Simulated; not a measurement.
# Preparing SiO2 (P3_121) as a host crystal

Aim: the runs on the perfect crystal SiO2 (P3_121) that a defect calculation needs first.

Main program and level: unnamed code; plane-wave PAW DFT, PBE; relaxation of the defect-free supercell from its symmetric sites, in the first sound run; inputs show where later runs differ.

## (1) The starting structure

It takes space group P3_121 (No. 152, trigonal). Conventional cell: a = 5.021 Å, b = 5.021 Å, c = 5.509 Å, α = 90.00°, β = 90.00°, γ = 120.00°. Si has 4 O at 1.63 Å nearest. Nearest to Si lie 4 O at 1.63 Å. Nearest to O lie 2 Si at 1.63 Å. O has 2 Si at 1.63 Å nearest. O has 2 Si at 1.63 Å nearest. Farther neighbours and most contacts between anions are not listed.

## (2) Defect free supercell relaxed from its symmetric sites

This cell, the one that will hold the defects, is built from the relaxed host. Its coarser k-points can move the atoms a little, so it is relaxed from the symmetric sites, as the reference for the test of stability.

pristine.symmetric/input.yaml

```yaml
crystal:
  lattice:
    - [-2.5105137133, 4.3483373046, 5.5094760391]
    - [5.0210274266, 0.0, 5.5094760391]
    - [5.0210274266, 8.6966746091, 0.0]
  atoms:
    - { symbol: Si, position: [0.4283729999, 0.9049603335, 0.2858135] }
    - { symbol: Si, position: [0.9283729999, 0.4049603335, 0.0358135] }
    - { symbol: Si, position: [0.0716270001, 0.5950396665, 0.2024801668] }
    - { symbol: Si, position: [0.5716270001, 0.0950396665, 0.4524801668] }
    - { symbol: Si, position: [0.0, 0.0, 0.2617063332] }
    - { symbol: Si, position: [0.5, 0.5, 0.0117063332] }
    - { symbol: O, position: [0.0232268755, 0.1820891835, 0.1162042662] }
    - { symbol: O, position: [0.5232268755, 0.6820891835, 0.3662042662] }
    - { symbol: O, position: [0.4765735541, 0.0620758383, 0.3411443769] }
    - { symbol: O, position: [0.9765735541, 0.5620758383, 0.0911443769] }
    - { symbol: O, position: [0.3081736589, 0.5638090668, 0.1386643126] }
    - { symbol: O, position: [0.8081736589, 0.0638090668, 0.3886643126] }
    - { symbol: O, position: [0.4767731245, 0.3179108165, 0.4688622957] }
    - { symbol: O, position: [0.9767731245, 0.8179108165, 0.2188622957] }
    - { symbol: O, position: [0.0234264459, 0.4379241617, 0.3604690731] }
    - { symbol: O, position: [0.5234264459, 0.9379241617, 0.1104690731] }
    - { symbol: O, position: [0.1918263411, 0.9361909332, 0.3246556754] }
    - { symbol: O, position: [0.6918263411, 0.4361909332, 0.0746556754] }
    - { symbol: Si, position: [0.4283729999, 0.9049603335, 0.7858135] }
    - { symbol: Si, position: [0.9283729999, 0.4049603335, 0.5358135] }
    - { symbol: Si, position: [0.0716270001, 0.5950396665, 0.7024801668] }
    - { symbol: Si, position: [0.5716270001, 0.0950396665, 0.9524801668] }
    - { symbol: Si, position: [0.0, 0.0, 0.7617063332] }
    - { symbol: Si, position: [0.5, 0.5, 0.5117063332] }
    - { symbol: O, position: [0.0232268755, 0.1820891835, 0.6162042662] }
    - { symbol: O, position: [0.5232268755, 0.6820891835, 0.8662042662] }
    - { symbol: O, position: [0.4765735541, 0.0620758383, 0.8411443769] }
    - { symbol: O, position: [0.9765735541, 0.5620758383, 0.5911443769] }
    - { symbol: O, position: [0.3081736589, 0.5638090668, 0.6386643126] }
    - { symbol: O, position: [0.8081736589, 0.0638090668, 0.8886643126] }
    - { symbol: O, position: [0.4767731245, 0.3179108165, 0.9688622957] }
    - { symbol: O, position: [0.9767731245, 0.8179108165, 0.7188622957] }
    - { symbol: O, position: [0.0234264459, 0.4379241617, 0.8604690731] }
    - { symbol: O, position: [0.5234264459, 0.9379241617, 0.6104690731] }
    - { symbol: O, position: [0.1918263411, 0.9361909332, 0.8246556755] }
    - { symbol: O, position: [0.6918263411, 0.4361909332, 0.5746556754] }
basis:
  ecutwfc: 420
  xc_grid: 2
hamiltonian:
  xc: pbe
kpoints:
  mp_grid: { grid: [1, 1, 1] }
scf:
  occupations: { method: fermi_dirac, width: 0.01 }
  max_iter: 80
output:
  forces: true
relax:
  f_tol: 0.01
  max_steps: 60
  escape_saddle: false
checkpoint:
  write: "../pristine.symmetric.run"
  compress: false
  write_wavefunctions: false
  write_every: 100000
```

Started as:

```sh
$ dft run input.yaml --threads 4 --pin off --max-ram 7536MiB --backend cpu --events-out ev --progress --plain --runs-dir out
```

Numbers of over 12 decimals in the logs are rounded to 6 here.

The log of the run:

```text
[... repeated set-up lines and file paths are left out, and long positions are rounded to six places ...]
Engine: dft, x86_64-unknown-linux-gnu
Pseudopotentials: kind: paw
Pseudopotential: Si, paw, valence charge 4, recommended cutoff 420 eV (normal), Si.paw
Pseudopotential: O, paw, valence charge 6, recommended cutoff 420 eV (normal), O.paw
Functional definition: PBE
  parameter kappa = 0.804
  parameter beta = 0.066725
  exchange = pbe_x(kappa = kappa, mu = beta*pi^2/3)
  correlation = pbe_c(beta = beta)
Crystal: 36 atoms, lattice volume = 481.156 Å³
Basis set: ecut = 420 eV, 9407 PW (Γ), exchange–correlation on 100×100×144 points (8 copies of the dense FFT grid, shifted against one another)
Bands: 132, of which v1, the nominal top of the filled ones, is band 96 counted from 1 (95 counted from 0)
Symmetry: 4 space group operations
Space group: P3121 (ITA 152), of the structure as read, at distance tolerance 7.8e-5 Å
k-points: 1
Non-local potential: Si, projectors of the file, l = 0: 2, l = 1: 2, l = 2: 2
Non-local potential: O, projectors of the file, l = 0: 2, l = 1: 2, l = 2: 1
PAW form: soft (Blöchl's): semilocal exchange-correlation on the pseudo side does not see the compensation charge
PAW one-centre angular grid: Si, 110 points (default); XC on 64 Gauss nodes
PAW one-centre angular grid: O, 110 points (default); XC on 64 Gauss nodes
Initial density: superposition of atomic densities (neutral atoms: chi_scale 0, normalization atom), corrected by the library's trained network
Initial wavefunctions: pseudopotential atomic-orbital guess
Functional: x = pbe(κ = 0.804, μ = 0.219515), c = pbe(β = 0.066725)
SCF iter   1: F=—  HF=-21288.697413 eV  |F-HF|=—  |Δ(HF+E_count)|=         —  Δρ=1.69e-3  dr2=6.00e-3  ethr=1.77e-3  ⟨swp⟩=7.0  Hψ=652  notcnv=0  defer=12
preconditioner: auto → Resta (q_TF=auto, 2.341 Å⁻¹)  ε∞=3.0  [insulator: Δε(μ)=5.818 eV  Ē_g=16.628 eV  σ=0.010 eV  W_gap=1.00  n_scr=102 (ndim 8)  ℏωp=23.5 eV  f_vac=0.150  D(μ)=0.00/eV (n_scr^D=0)  ε∞_Penn≈3.0]
SCF iter   2: F=—  HF=-21288.699017 eV  |F-HF|=—  |Δ(HF+E_count)|=   1.60e-3  Δρ=7.01e-4  dr2=7.69e-4  ethr=3.13e-6  ⟨swp⟩=3.0  Hψ=230  notcnv=0  defer=32
SCF iter   3: F=—  HF=-21288.701722 eV  |F-HF|=—  |Δ(HF+E_count)|=   2.70e-3  Δρ=2.28e-4  dr2=1.40e-4  ethr=4.01e-7  ⟨swp⟩=2.0  Hψ=176  notcnv=0  defer=32
SCF iter   4: F=—  HF=-21288.701954 eV  |F-HF|=—  |Δ(HF+E_count)|=   2.32e-4  Δρ=5.05e-5  dr2=1.06e-5  ethr=7.31e-8  ⟨swp⟩=2.0  Hψ=192  notcnv=0  defer=32
iter 5 did not close the SCF: its close was put off for the readings that it lacked (scf_convergence_deferred on its scf_iter line)
SCF iter   5: F=-21288.701968 eV  HF=-21288.701968 eV  |F-HF|=9.54e-9  |Δ(HF+E_count)|=   1.41e-5  Δρ=2.45e-5  dr2=2.28e-6  ethr=5.53e-9  ⟨swp⟩=2.0  Hψ=188  notcnv=0  defer=32
SCF iter   6: F=-21288.701969 eV  HF=-21288.701969 eV  |F-HF|=1.99e-7  |Δ(HF+E_count)|=   8.07e-7  Δρ=6.46e-6  dr2=1.77e-7  ethr=1.19e-9  ⟨swp⟩=2.0  Hψ=420  notcnv=0
SCF 1 converged in 6 iterations: F = -21288.701969 eV  dr2 = 1.77e-7
  greatest PAW one-centre occupation: 0.860 electrons in one spin orbital (limit 2), on the O atom at site 33 (counted from 0), in its partial waves of l = 0
relax step   1: F+E_penalty+E_count = -21288.70196899 eV  Δ(F+E_penalty+E_count) = +0.000e0 eV  max|allowed force component| = 8.738e-2 eV/Å  Δτ_max = 0.0000 Å  (6 SCF iters, dr2 threshold 2.50e-6 eV, accepted)
[... the SCF cycles and remarks between the steps are left out from here to the last step ...]
relax step   2: F+E_penalty+E_count = -21288.70394721 eV  Δ(F+E_penalty+E_count) = -1.978e-3 eV  max|allowed force component| = 7.002e-2 eV/Å  Δτ_max = 0.0024 Å  (4 SCF iters, dr2 threshold 4.77e-7 eV, accepted)
relax step   3: F+E_penalty+E_count = -21288.70865460 eV  Δ(F+E_penalty+E_count) = -4.707e-3 eV  max|allowed force component| = 3.244e-2 eV/Å  Δτ_max = 0.0134 Å  (6 SCF iters, dr2 threshold 3.06e-7 eV, accepted)
relax step   4: F+E_penalty+E_count = -21288.70931118 eV  Δ(F+E_penalty+E_count) = -6.566e-4 eV  max|allowed force component| = 2.863e-2 eV/Å  Δτ_max = 0.0046 Å  (5 SCF iters, dr2 threshold 2.26e-7 eV, accepted)
relax step   5: F+E_penalty+E_count = -21288.70817216 eV  Δ(F+E_penalty+E_count) = +1.139e-3 eV  max|allowed force component| = 4.605e-2 eV/Å  Δτ_max = 0.0224 Å  (7 SCF iters, dr2 threshold 1.76e-7 eV, rejected (line search))
relax step   6: F+E_penalty+E_count = -21288.71020865 eV  Δ(F+E_penalty+E_count) = -8.975e-4 eV  max|allowed force component| = 1.547e-2 eV/Å  Δτ_max = 0.0098 Å  (7 SCF iters, accepted)
relax step   7: F+E_penalty+E_count = -21288.71025395 eV  Δ(F+E_penalty+E_count) = -4.530e-5 eV  max|allowed force component| = 1.229e-2 eV/Å  Δτ_max = 0.0016 Å  (5 SCF iters, accepted)
SCF iter   1: F=—  HF=-21288.709335 eV  |F-HF|=—  |Δ(HF+E_count)|=         —  Δρ=2.32e-4  dr2=1.96e-4  ethr=1.11e-6  ⟨swp⟩=2.0  Hψ=259  notcnv=0  defer=32
SCF iter   2: F=—  HF=-21288.709289 eV  |F-HF|=—  |Δ(HF+E_count)|=   4.63e-5  Δρ=1.20e-4  dr2=5.29e-5  ethr=1.02e-7  ⟨swp⟩=1.0  Hψ=152  notcnv=0  defer=32
SCF iter   3: F=—  HF=-21288.710239 eV  |F-HF|=—  |Δ(HF+E_count)|=   9.50e-4  Δρ=5.17e-5  dr2=8.76e-6  ethr=2.76e-8  ⟨swp⟩=2.0  Hψ=189  notcnv=0  defer=32
SCF iter   4: F=—  HF=-21288.710237 eV  |F-HF|=—  |Δ(HF+E_count)|=   2.16e-6  Δρ=1.19e-5  dr2=3.74e-7  ethr=4.56e-9  ⟨swp⟩=2.0  Hψ=183  notcnv=0  defer=32
SCF iter   5: F=-21288.710237 eV  HF=-21288.710237 eV  |F-HF|=1.98e-8  |Δ(HF+E_count)|=   1.22e-7  Δρ=3.44e-6  dr2=4.41e-8  ethr=5.21e-11  ⟨swp⟩=4.0  Hψ=423  notcnv=0
SCF 8 converged in 5 iterations: F = -21288.710237 eV  dr2 = 4.41e-8
relax step   8: F+E_penalty+E_count = -21288.71023677 eV  Δ(F+E_penalty+E_count) = +1.718e-5 eV  max|allowed force component| = 8.007e-3 eV/Å  Δτ_max = 0.0023 Å  (5 SCF iters, accepted)
SCF converged after 5 iterations
Free energy (F): -21288.710237 eV
Harris-Foulkes:  -21288.710237 eV  (|F-HF|=1.98e-8)
Internal energy: -21288.710237 eV  (E = F + TS)
E sigma→0 (E₀):  -21288.710237 eV
Fermi energy:    4.766340 eV
--- Per-component energies (eV) ---
  E_band       = -914.972046
  E_kinetic    = 4817.149976
  E_local      = -12230.625993  (includes V_loc(G=0)·N_el)
  E_nonlocal   = 1437.406601
  E_hartree    = 4408.910254
  E_xc         = -2446.596430
  E_vxc        = -2839.275028  (∫ρ·V_xc dr)
  E_paw        = -9973.442242  (= ΣΔE_a)
  E_vpaw       = -917.522062  (= ΣTr[D̂ρ^β])
  E_aug_tail   = 0.062470  (compensation charges beyond the density's cutoff)
  E_ewald      = -7301.574872
  E_smearing   = -0.000000  (= −TS)
  E_closure    = 0.000000  (closes the sum)
  Σ components = -21288.710237   (vs F -21288.710237, Δ=0.00e0)
--- Forces (eV/Å), atoms counted from 1 ---
  atom   1  Si     0.00369537    -0.00270925    -0.00084425
  atom   2  Si     0.00369537    -0.00270925    -0.00084425
  atom   3  Si    -0.00176601    -0.00080943     0.00049775
  atom   4  Si    -0.00176601    -0.00080943     0.00049775
  atom   5  Si     0.00277248     0.00389309    -0.00039260
  atom   6  Si     0.00277248     0.00389309    -0.00039260
  atom   7  O      0.00293549     0.00003597     0.00285843
  atom   8  O      0.00293549     0.00003597     0.00285843
  atom   9  O     -0.00420754     0.00682667    -0.00248847
  atom  10  O     -0.00420754     0.00682667    -0.00248847
  atom  11  O      0.00152073    -0.00221316     0.00028619
  atom  12  O      0.00152073    -0.00221316     0.00028619
  atom  13  O      0.00088680    -0.00800589    -0.00071967
  atom  14  O      0.00088680    -0.00800589    -0.00071967
  atom  15  O     -0.00332161     0.00024821    -0.00139075
  atom  16  O     -0.00332161     0.00024821    -0.00139075
  atom  17  O     -0.00248661     0.00274274     0.00219074
  atom  18  O     -0.00248661     0.00274274     0.00219074
  atom  19  Si     0.00369537    -0.00270925    -0.00084425
  atom  20  Si     0.00369537    -0.00270925    -0.00084425
  atom  21  Si    -0.00176601    -0.00080943     0.00049775
  atom  22  Si    -0.00176601    -0.00080943     0.00049775
  atom  23  Si     0.00277248     0.00389309    -0.00039260
  atom  24  Si     0.00277248     0.00389309    -0.00039260
  atom  25  O      0.00293549     0.00003597     0.00285843
  atom  26  O      0.00293549     0.00003597     0.00285843
  atom  27  O     -0.00420754     0.00682667    -0.00248847
  atom  28  O     -0.00420754     0.00682667    -0.00248847
  atom  29  O      0.00152073    -0.00221316     0.00028619
  atom  30  O      0.00152073    -0.00221316     0.00028619
  atom  31  O      0.00088680    -0.00800589    -0.00071967
  atom  32  O      0.00088680    -0.00800589    -0.00071967
  atom  33  O     -0.00332161     0.00024821    -0.00139075
  atom  34  O     -0.00332161     0.00024821    -0.00139075
  atom  35  O     -0.00248661     0.00274274     0.00219074
  atom  36  O     -0.00248661     0.00274274     0.00219074
  max |Σ_I F_I| component: 1.16e-4 eV/Å
--- Relaxed structure (8 steps of the walk, 7 accepted, 0 SCFs on fresh bases) ---
  F+E_penalty+E_count = -21288.71023677 eV   max|allowed force component| = 8.007e-3 eV/Å
  atoms:
    - { symbol: Si, position: [0.428740, 0.904907, 0.285563] }
    - { symbol: Si, position: [0.928740, 0.404907, 0.035563] }
    - { symbol: Si, position: [0.071795, 0.595129, 0.202731] }
    - { symbol: Si, position: [0.571795, 0.095129, 0.452731] }
    - { symbol: Si, position: [-0.000619, 0.000294, 0.261571] }
    - { symbol: Si, position: [0.499381, 0.500294, 0.011571] }
    - { symbol: O, position: [0.022150, 0.181240, 0.115354] }
    - { symbol: O, position: [0.522150, 0.681240, 0.365354] }
    - { symbol: O, position: [0.476244, 0.061839, 0.341703] }
    - { symbol: O, position: [0.976244, 0.561839, 0.091703] }
    - { symbol: O, position: [0.308133, 0.566967, 0.138152] }
    - { symbol: O, position: [0.808133, 0.066967, 0.388152] }
    - { symbol: O, position: [0.474946, 0.316525, 0.471752] }
    - { symbol: O, position: [0.974946, 0.816525, 0.221752] }
    - { symbol: O, position: [0.025974, 0.437148, 0.360555] }
    - { symbol: O, position: [0.525974, 0.937148, 0.110555] }
    - { symbol: O, position: [0.192637, 0.935951, 0.322620] }
    - { symbol: O, position: [0.692637, 0.435951, 0.072620] }
    - { symbol: Si, position: [0.428740, 0.904907, 0.785563] }
    - { symbol: Si, position: [0.928740, 0.404907, 0.535563] }
    - { symbol: Si, position: [0.071795, 0.595129, 0.702731] }
    - { symbol: Si, position: [0.571795, 0.095129, 0.952731] }
    - { symbol: Si, position: [-0.000619, 0.000294, 0.761571] }
    - { symbol: Si, position: [0.499381, 0.500294, 0.511571] }
    - { symbol: O, position: [0.022150, 0.181240, 0.615354] }
    - { symbol: O, position: [0.522150, 0.681240, 0.865354] }
    - { symbol: O, position: [0.476244, 0.061839, 0.841703] }
    - { symbol: O, position: [0.976244, 0.561839, 0.591703] }
    - { symbol: O, position: [0.308133, 0.566967, 0.638152] }
    - { symbol: O, position: [0.808133, 0.066967, 0.888152] }
    - { symbol: O, position: [0.474946, 0.316525, 0.971752] }
    - { symbol: O, position: [0.974946, 0.816525, 0.721752] }
    - { symbol: O, position: [0.025974, 0.437148, 0.860555] }
    - { symbol: O, position: [0.525974, 0.937148, 0.610555] }
    - { symbol: O, position: [0.192637, 0.935951, 0.822620] }
    - { symbol: O, position: [0.692637, 0.435951, 0.572620] }
```

The job ended after 13 s (4 threads of Intel Xeon Platinum 8488C (Sapphire Rapids), shared host; peak memory 0.67 GiB).

Step by step:

| step | energy less that of the first step (eV) | largest force component (eV/Å) |
| --- | --- | --- |
| 1 | 0.0000 | 0.0874 |
| 2 | -0.0020 | 0.0700 |
| 3 | -0.0067 | 0.0324 |
| 4 | -0.0073 | 0.0286 |
| 5 | -0.0062 | 0.0460 |
| 6 | -0.0082 | 0.0155 |
| 7 | -0.0083 | 0.0123 |
| 8 | -0.0083 | 0.0080 |

Relaxation step 5 was tried and not accepted.

The run keeps the 4 symmetry operations that it works with, so distortions that break them were not tested.

The atoms that moved most (Å):

```csv
atom,dx,dy,dz,length
O14,0.012,0.017,-0.018,0.027
O13,0.012,0.017,-0.018,0.027
O31,0.012,0.017,-0.018,0.027
O32,0.012,0.017,-0.018,0.027
O12,0.013,-0.005,0.017,0.022
O11,0.013,-0.005,0.017,0.022
O30,0.013,-0.005,0.017,0.022
O29,0.013,-0.005,0.017,0.022
```

The relaxed structure:

```xyz
36
Lattice="-2.5105 4.3483 5.5095 5.0210 0.0000 5.5095 5.0210 8.6967 0.0000" Properties=species:S:1:pos:R:3 pbc="T T T"
Si    4.9010    4.3478    7.3477
Si   -0.1200    4.3478    7.3477
Si    3.8258    2.0753    3.6744
Si    1.3153    6.4236    3.6744
Si    1.3164    2.2721   -0.0018
Si    1.3164    2.2721    5.5077
O     1.4336    1.0995    1.1206
O     3.9441    5.4478    6.6300
O     0.8306    5.0426    2.9646
O     0.8306    5.0426    8.4740
O     2.7668    2.5413    4.8213
O     0.2563    6.8897    4.8213
O     2.7656    6.1679    4.3606
O     2.7656    6.1679    9.8701
O     3.9401    3.2486    2.5516
O     3.9401    3.2486    8.0610
O     5.8357    3.6434    6.2179
O     0.8147    3.6434    6.2179
Si    7.4115    8.6961    7.3477
Si    2.3905    8.6961    7.3477
Si    6.3363    6.4236    3.6744
Si    3.8258   10.7719    3.6744
Si    3.8269    6.6204   -0.0018
Si    3.8269    6.6204    5.5077
O     3.9441    5.4478    1.1206
O     6.4546    9.7962    6.6300
O     3.3411    9.3909    2.9646
O     3.3411    9.3909    8.4740
O     5.2774    6.8897    4.8213
O     2.7668   11.2380    4.8213
O     5.2761   10.5162    4.3606
O     5.2761   10.5162    9.8701
O     6.4506    7.5969    2.5516
O     6.4506    7.5969    8.0610
O     8.3462    7.9917    6.2179
O     3.3252    7.9917    6.2179
```

The relaxation ends 0.2 meV an atom lower, with a largest force component of 0.0080 eV/Å.

[end of part 1 of 2]

[Logs are printed without paths, hosts, clocks, repeated set-up lines and the standing remarks that a program may print on its own settings, such as how far it seeks lower states.]

[Hosts, paths, dates, database ids (printed as entryN), source tags and the programs' standing remarks are cut or masked in the printed files.]

[Runs of the host that timed out are not shown.]

[For some hosts the program warned that the k-mesh of the response run may be too coarse for force constants and the static dielectric constant; such warnings are not always shown.]
